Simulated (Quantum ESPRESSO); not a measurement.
# GeF2 (invented, fluorite type): band edges, effective masses and transport, part 2 of 6

How do electrons and holes move in GeF2 (invented, fluorite type)? Find the band edges, their curvature and the transport coefficients against doping.

Quantum ESPRESSO 7.5; DFT LDA, scalar-relativistic, plane waves, GBRV ultrasoft pseudopotentials.

So far, gap on the ground-state mesh (eV): step 2 (a first look on a coarse mesh) 3.12.

**3. Relaxing the structure**

Band edges move by tens of meV for each per cent of volume, so cell and ions are relaxed before anything is read from the bands.

File relax.in:

```
&CONTROL
  calculation   = 'vc-relax'
  prefix        = 'x'
  outdir        = './tmp'
  pseudo_dir    = './pseudo'
  tprnfor       = .true.
  tstress       = .true.
  forc_conv_thr = 2.0d-05
  etot_conv_thr = 1.0d-07
  nstep         = 40
/
&SYSTEM
  ibrav       = 0
  nat         = 3
  ntyp        = 2
  ecutwfc     = 45.0
  ecutrho     = 270.0
  occupations = 'fixed'
  nbnd        = 16
/
&ELECTRONS
  conv_thr         = 1.0d-11
  mixing_beta      = 0.7
  electron_maxstep = 100
/
&IONS
/
&CELL
  press_conv_thr = 0.1
/
ATOMIC_SPECIES
 Ge     72.6300  Ge.upf
 F      18.9984  F.upf
CELL_PARAMETERS angstrom
     0.000000000    2.473830000    2.473830000
     2.473830000    0.000000000    2.473830000
     2.473830000    2.473830000    0.000000000
ATOMIC_POSITIONS crystal
 Ge     0.000000000   0.000000000   0.000000000
 F      0.250000000   0.250000000   0.250000000
 F      0.750000000   0.750000000   0.750000000
K_POINTS automatic
 8 8 8 0 0 0
```

Command:

```
$ OMP_NUM_THREADS=1 mpirun -n 4 pw.x -nk 4 -in relax.in > relax.out
```

The log of the run:

```text
[banner, memory and clock lines left out]
Program PWSCF v.7.5

     Message from routine setup:
     using ibrav=0 with symmetry is DISCOURAGED, use correct ibrav instead

     G-vector sticks info

     bravais-lattice index     =            0
     lattice parameter (alat)  =       6.6113  a.u.
     unit-cell volume          =     204.3319 (a.u.)^3
     number of atoms/cell      =            3
     number of atomic types    =            2
     number of electrons       =        28.00
     number of Kohn-Sham states=           16
     kinetic-energy cutoff     =      45.0000  Ry
     charge density cutoff     =     270.0000  Ry
     scf convergence threshold =      1.0E-11
     mixing beta               =       0.7000
     number of iterations used =            8  plain     mixing
     energy convergence thresh.=      1.0E-07
     force convergence thresh. =      2.0E-05
     press convergence thresh. =      1.0E-01
     Exchange-correlation=  SLA  PZ   NOGX NOGC
                           (   1   1   0   0   0   0   0)
     nstep                     =           40

     celldm(1)=   6.611252  celldm(2)=   0.000000  celldm(3)=   0.000000
     celldm(4)=   0.000000  celldm(5)=   0.000000  celldm(6)=   0.000000

     crystal axes: (cart. coord. in units of alat)
               a(1) = (   0.000000   0.707107   0.707107 )
               a(2) = (   0.707107   0.000000   0.707107 )
               a(3) = (   0.707107   0.707107   0.000000 )

     reciprocal axes: (cart. coord. in units 2 pi/alat)
               b(1) = ( -0.707107  0.707107  0.707107 )
               b(2) = (  0.707107 -0.707107  0.707107 )
               b(3) = (  0.707107  0.707107 -0.707107 )

     PseudoPot. # 1 for Ge read from file:
     ./pseudo/Ge.upf
     Pseudo is Ultrasoft + core correction, Zval = 14.0
     Using radial grid of  873 points,  6 beta functions with:
                l(1) =   0
                l(2) =   0
                l(3) =   1
                l(4) =   1
                l(5) =   2
                l(6) =   2
     Q(r) pseudized with  8 coefficients,  rinner =    1.400   1.400   1.400
                                                       1.400   1.400

     PseudoPot. # 2 for F  read from file:
     ./pseudo/F.upf
     Pseudo is Ultrasoft, Zval =  7.0
     Using radial grid of  799 points,  4 beta functions with:
                l(1) =   0
                l(2) =   0
                l(3) =   1
                l(4) =   1
     Q(r) pseudized with  8 coefficients,  rinner =    0.950   0.950   0.950

     atomic species   valence    mass     pseudopotential
     Ge               14.00    72.63000     Ge( 1.00)
     F                 7.00    18.99840     F ( 1.00)

     48 Sym. Ops., with inversion, found

   Cartesian axes

     site n.     atom                  positions (alat units)
         1        Ge     tau(   1) = (   0.0000000   0.0000000   0.0000000  )
         2        F      tau(   2) = (   0.3535534   0.3535534   0.3535534  )
         3        F      tau(   3) = (   1.0606602   1.0606602   1.0606602  )

     number of k points=    29
                       cart. coord. in units 2pi/alat
        k(    1) = (   0.0000000   0.0000000   0.0000000), wk =   0.0039062
        k(    2) = (   0.0883883   0.0883883  -0.0883883), wk =   0.0312500
        k(    3) = (   0.1767767   0.1767767  -0.1767767), wk =   0.0312500
        k(    4) = (   0.2651650   0.2651650  -0.2651650), wk =   0.0312500
        k(    5) = (  -0.3535534  -0.3535534   0.3535534), wk =   0.0156250
        k(    6) = (   0.1767767   0.0000000   0.0000000), wk =   0.0234375
        k(    7) = (   0.2651650   0.0883883  -0.0883883), wk =   0.0937500
        k(    8) = (   0.3535534   0.1767767  -0.1767767), wk =   0.0937500
        k(    9) = (  -0.2651650  -0.4419417   0.4419417), wk =   0.0937500
        k(   10) = (  -0.1767767  -0.3535534   0.3535534), wk =   0.0937500
        k(   11) = (  -0.0883883  -0.2651650   0.2651650), wk =   0.0937500
        k(   12) = (   0.0000000  -0.1767767   0.1767767), wk =   0.0468750
        k(   13) = (   0.3535534   0.0000000   0.0000000), wk =   0.0234375
        k(   14) = (   0.4419417   0.0883883  -0.0883883), wk =   0.0937500
        k(   15) = (  -0.1767767  -0.5303301   0.5303301), wk =   0.0937500
        k(   16) = (  -0.0883883  -0.4419417   0.4419417), wk =   0.0937500
[...]
Dense  grid:    15353 G-vectors     FFT dimensions: (  36,  36,  36)

     Smooth grid:     8363 G-vectors     FFT dimensions: (  30,  30,  30)

     Initial potential from superposition of free atoms

     starting charge      27.9993, renormalised to      28.0000
     Starting wfcs are   17 randomized atomic wfcs

     per-process dynamical memory:    21.9 Mb

     Self-consistent Calculation

     iteration #  1     ecut=    45.00 Ry     beta= 0.70
     Davidson diagonalization with overlap
     ethr =  1.00E-02,  avg # of iterations =  2.0

     total energy              =    -310.09572749 Ry
     estimated scf accuracy    <       0.28333212 Ry

     iteration #  2     ecut=    45.00 Ry     beta= 0.70
     Davidson diagonalization with overlap
     ethr =  1.01E-03,  avg # of iterations =  3.0

     total energy              =    -310.16880268 Ry
     estimated scf accuracy    <       0.30440643 Ry

     iteration #  3     ecut=    45.00 Ry     beta= 0.70
     Davidson diagonalization with overlap
     ethr =  1.01E-03,  avg # of iterations =  2.0

     total energy              =    -310.22954641 Ry
     estimated scf accuracy    <       0.00076777 Ry

     iteration #  4     ecut=    45.00 Ry     beta= 0.70
     Davidson diagonalization with overlap
     ethr =  2.74E-06,  avg # of iterations =  4.8

     total energy              =    -310.22995836 Ry
     estimated scf accuracy    <       0.00042220 Ry

     iteration #  5     ecut=    45.00 Ry     beta= 0.70
     Davidson diagonalization with overlap
     ethr =  1.51E-06,  avg # of iterations =  2.2

     total energy              =    -310.22999148 Ry
     estimated scf accuracy    <       0.00002395 Ry

     iteration #  6     ecut=    45.00 Ry     beta= 0.70
     Davidson diagonalization with overlap
     ethr =  8.55E-08,  avg # of iterations =  3.1

     total energy              =    -310.23000102 Ry
     estimated scf accuracy    <       0.00001893 Ry

     iteration #  7     ecut=    45.00 Ry     beta= 0.70
     Davidson diagonalization with overlap
     ethr =  6.76E-08,  avg # of iterations =  2.0

     total energy              =    -310.23000360 Ry
     estimated scf accuracy    <       0.00000046 Ry

     iteration #  8     ecut=    45.00 Ry     beta= 0.70
[...]
l(1) =   0
                l(2) =   0
                l(3) =   1
                l(4) =   1
     Q(r) pseudized with  8 coefficients,  rinner =    0.950   0.950   0.950

     atomic species   valence    mass     pseudopotential
     Ge               14.00    72.63000     Ge( 1.00)
     F                 7.00    18.99840     F ( 1.00)

     48 Sym. Ops., with inversion, found

   Cartesian axes

     site n.     atom                  positions (alat units)
         1        Ge     tau(   1) = (  -0.0000000  -0.0000000   0.0000000  )
         2        F      tau(   2) = (   0.3833695   0.3833695   0.3833695  )
         3        F      tau(   3) = (   1.1501085   1.1501085   1.1501085  )

     number of k points=    29
                       cart. coord. in units 2pi/alat
[...]
k(   22) = (   0.3260562   0.1630281   0.0000000), wk =   0.0937500
        k(   23) = (  -0.2445422  -0.4075703   0.5705984), wk =   0.1875000
        k(   24) = (  -0.1630281  -0.3260562   0.4890843), wk =   0.0937500
        k(   25) = (  -0.1630281  -0.4890843   0.6521124), wk =   0.0937500
        k(   26) = (  -0.0815141  -0.4075703   0.5705984), wk =   0.1875000
        k(   27) = (   0.0000000  -0.3260562   0.4890843), wk =   0.0937500
        k(   28) = (  -0.6521124   0.1630281   0.0000000), wk =   0.0468750
        k(   29) = (  -0.6521124   0.3260562  -0.0000000), wk =   0.0234375

     Dense  grid:    19579 G-vectors     FFT dimensions: (  40,  40,  40)

     Smooth grid:    10777 G-vectors     FFT dimensions: (  32,  32,  32)

     Initial potential from superposition of free atoms

     starting charge      27.9993, renormalised to      28.0000
     Starting wfcs are   17 randomized atomic wfcs

     per-process dynamical memory:    34.9 Mb

     Self-consistent Calculation

[...]
total energy              =    -310.30304405 Ry
[...]
iteration #  7     ecut=    45.00 Ry     beta= 0.70
     Davidson diagonalization with overlap
     ethr =  5.08E-08,  avg # of iterations =  2.0

     total energy              =    -310.30304476 Ry
     estimated scf accuracy    <       0.00000105 Ry

     iteration #  8     ecut=    45.00 Ry     beta= 0.70
     Davidson diagonalization with overlap
     ethr =  3.75E-09,  avg # of iterations =  2.8

     total energy              =    -310.30304509 Ry
     estimated scf accuracy    <       0.00000010 Ry

     iteration #  9     ecut=    45.00 Ry     beta= 0.70
     Davidson diagonalization with overlap
     ethr =  3.41E-10,  avg # of iterations =  2.0

     total energy              =    -310.30304510 Ry
     estimated scf accuracy    <          5.4E-09 Ry

     iteration # 10     ecut=    45.00 Ry     beta= 0.70
     Davidson diagonalization with overlap
     ethr =  1.94E-11,  avg # of iterations =  2.9

     total energy              =    -310.30304510 Ry
     estimated scf accuracy    <          1.3E-11 Ry

     iteration # 11     ecut=    45.00 Ry     beta= 0.70
     Davidson diagonalization with overlap
     ethr =  1.00E-13,  avg # of iterations =  3.7

     total energy              =    -310.30304510 Ry
     estimated scf accuracy    <          1.4E-11 Ry

     iteration # 12     ecut=    45.00 Ry     beta= 0.70
     Davidson diagonalization with overlap
     ethr =  1.00E-13,  avg # of iterations =  1.0

     total energy              =    -310.30304510 Ry
     estimated scf accuracy    <          2.0E-12 Ry

     iteration # 13     ecut=    45.00 Ry     beta= 0.70
     Davidson diagonalization with overlap
     ethr =  1.00E-13,  avg # of iterations =  1.0

     total energy              =    -310.30304510 Ry
     estimated scf accuracy    <          2.6E-13 Ry

     iteration # 14     ecut=    45.00 Ry     beta= 0.70
     Davidson diagonalization with overlap
     ethr =  1.00E-13,  avg # of iterations =  1.0

     End of self-consistent calculation

          k = 0.0000 0.0000 0.0000 (  1363 PWs)   bands (ev):

[...]
k = 0.0815 0.0815-0.0815 (  1333 PWs)   bands (ev):

[...]
k = 0.1630 0.1630-0.1630 (  1332 PWs)   bands (ev):

[...]
k = 0.2445 0.2445-0.2445 (  1329 PWs)   bands (ev):

[...]
k = 0.1630 0.0000 0.0000 (  1323 PWs)   bands (ev):

[...]
k = 0.2445 0.0815-0.0815 (  1334 PWs)   bands (ev):

[...]
k = 0.3261 0.1630-0.1630 (  1327 PWs)   bands (ev):

[...]
k =-0.0815-0.2445 0.2445 (  1338 PWs)   bands (ev):

[...]
k = 0.0000-0.1630 0.1630 (  1349 PWs)   bands (ev):

[...]
k = 0.3261 0.0000 0.0000 (  1331 PWs)   bands (ev):

[...]
k = 0.4076 0.0815-0.0815 (  1317 PWs)   bands (ev):

[...]
k =-0.1630-0.4891 0.4891 (  1318 PWs)   bands (ev):

[...]
k =-0.0815-0.4076 0.4076 (  1326 PWs)   bands (ev):

[...]
k = 0.0000-0.3261 0.3261 (  1320 PWs)   bands (ev):

[...]
k = 0.4891-0.0000 0.0000 (  1323 PWs)   bands (ev):

[...]
k =-0.0815-0.5706 0.5706 (  1324 PWs)   bands (ev):

[...]
k = 0.0000-0.4891 0.4891 (  1334 PWs)   bands (ev):

[...]
k =-0.6521 0.0000 0.0000 (  1338 PWs)   bands (ev):

[...]
k = 0.3261 0.1630 0.0000 (  1330 PWs)   bands (ev):

[...]
k =-0.2445-0.4076 0.5706 (  1328 PWs)   bands (ev):

[...]
k =-0.1630-0.3261 0.4891 (  1324 PWs)   bands (ev):

[...]
k =-0.1630-0.4891 0.6521 (  1330 PWs)   bands (ev):

[...]
k =-0.0815-0.4076 0.5706 (  1318 PWs)   bands (ev):

   -18.1532 -18.1003 -18.0493 -18.0463 -18.0433 -16.3855 -16.1602  -2.5788
    -0.3273   0.5969   1.6501   2.7076   2.8130   5.2191  10.2184  11.4583

          k = 0.0000-0.3261 0.4891 (  1330 PWs)   bands (ev):

   -18.1285 -18.1224 -18.0484 -18.0473 -18.0446 -16.3543 -16.2099  -2.4535
    -0.2541   0.9848   1.1831   2.5027   2.8291   5.2424  10.6604  11.0478

          k =-0.6521 0.1630 0.0000 (  1318 PWs)   bands (ev):

   -18.1784 -18.0726 -18.0508 -18.0443 -18.0424 -16.4779 -16.0502  -2.7442
    -0.3238   0.2037   2.2161   2.8000   2.9498   5.0964   9.5748  12.0824

          k =-0.6521 0.3261-0.0000 (  1316 PWs)   bands (ev):

   -18.1306 -18.1306 -18.0493 -18.0443 -18.0439 -16.2627 -16.2627  -2.6636
    -0.5072   1.1178   1.1178   2.8639   2.8845   5.2692  10.8373  10.8373

     highest occupied, lowest unoccupied level (ev):     5.2943    8.9620

!    total energy              =    -310.30304510 Ry
     estimated scf accuracy    <          4.8E-14 Ry

     The total energy is the sum of the following terms:
     one-electron contribution =    -164.88531763 Ry
     hartree contribution      =     104.54225836 Ry
     xc contribution           =     -75.46149970 Ry
     ewald contribution        =    -174.49848613 Ry

     convergence has been achieved in  14 iterations

     Forces acting on atoms (cartesian axes, Ry/au):

     atom    1 type  1   force =     0.00000000    0.00000000    0.00000000
     atom    2 type  2   force =     0.00000000    0.00000000    0.00000000
     atom    3 type  2   force =    -0.00000000   -0.00000000   -0.00000000

     Total force =     0.000000     Total SCF correction =     0.000000

     Computing stress (Cartesian axis) and pressure

          total   stress  (Ry/bohr**3)                   (kbar)     P=        7.99
   0.00005433  -0.00000000  -0.00000000            7.99       -0.00       -0.00
  -0.00000000   0.00005433  -0.00000000           -0.00        7.99       -0.00
  -0.00000000  -0.00000000   0.00005433           -0.00       -0.00        7.99

     XML data file, charge density, pseudopotentials, collected wavefunctions
```

Elapsed: 15 s, on 4 MPI ranks of Arm Neoverse V2, shared host; peak memory 0.08 GiB; 58 s of CPU time.

The steps of the relaxation:

```tsv
step	energy less that of the first step (eV)	largest force (eV/Å)	volume (Å³)
1	0.0000	0.0000	30.28
2	-0.9714	0.0000	37.94
3	-0.9755	0.0000	38.41
4	-0.9759	0.0000	38.60
5	-0.9759	0.0000	38.60
6	-0.9938	0.0000	38.60
```

```tsv
conventional cell, symmetrised	before	after	change
a (Å)	4.948	5.365	+8.4 %
b (Å)	4.948	5.365	+8.4 %
c (Å)	4.948	5.365	+8.4 %
volume (Å³/atom)	10.09	12.87	+27.5 %
```

The relaxed structure:

```xyz
3
Lattice="0.0000 2.6825 2.6825 2.6825 0.0000 2.6825 2.6825 2.6825 0.0000" Properties=species:S:1:pos:R:3 pbc="T T T"
Ge    0.0000    0.0000    0.0000
F     1.3412    1.3412    1.3412
F     4.0237    4.0237    4.0237
```

Numbers from this step:

- free energy: -4221.8880 eV
- energy per atom: -1407.2960 eV
- volume per atom: 12.87 Å³
- pressure: 0.799 GPa
- gap on the ground-state mesh: 3.668 eV

The cell grew by 27.5 % in volume.

[end of part 2 of 6]

[Launcher and loader lines and one remark on files are left out of these logs.]

[Logs are printed without paths, hosts, clocks, repeated set-up lines and the standing remarks that a program may print on its own settings, such as how far it seeks lower states.]

[Hosts, paths, dates, database ids (printed as entryN), source tags and the programs' standing remarks are cut or masked in the printed files.]
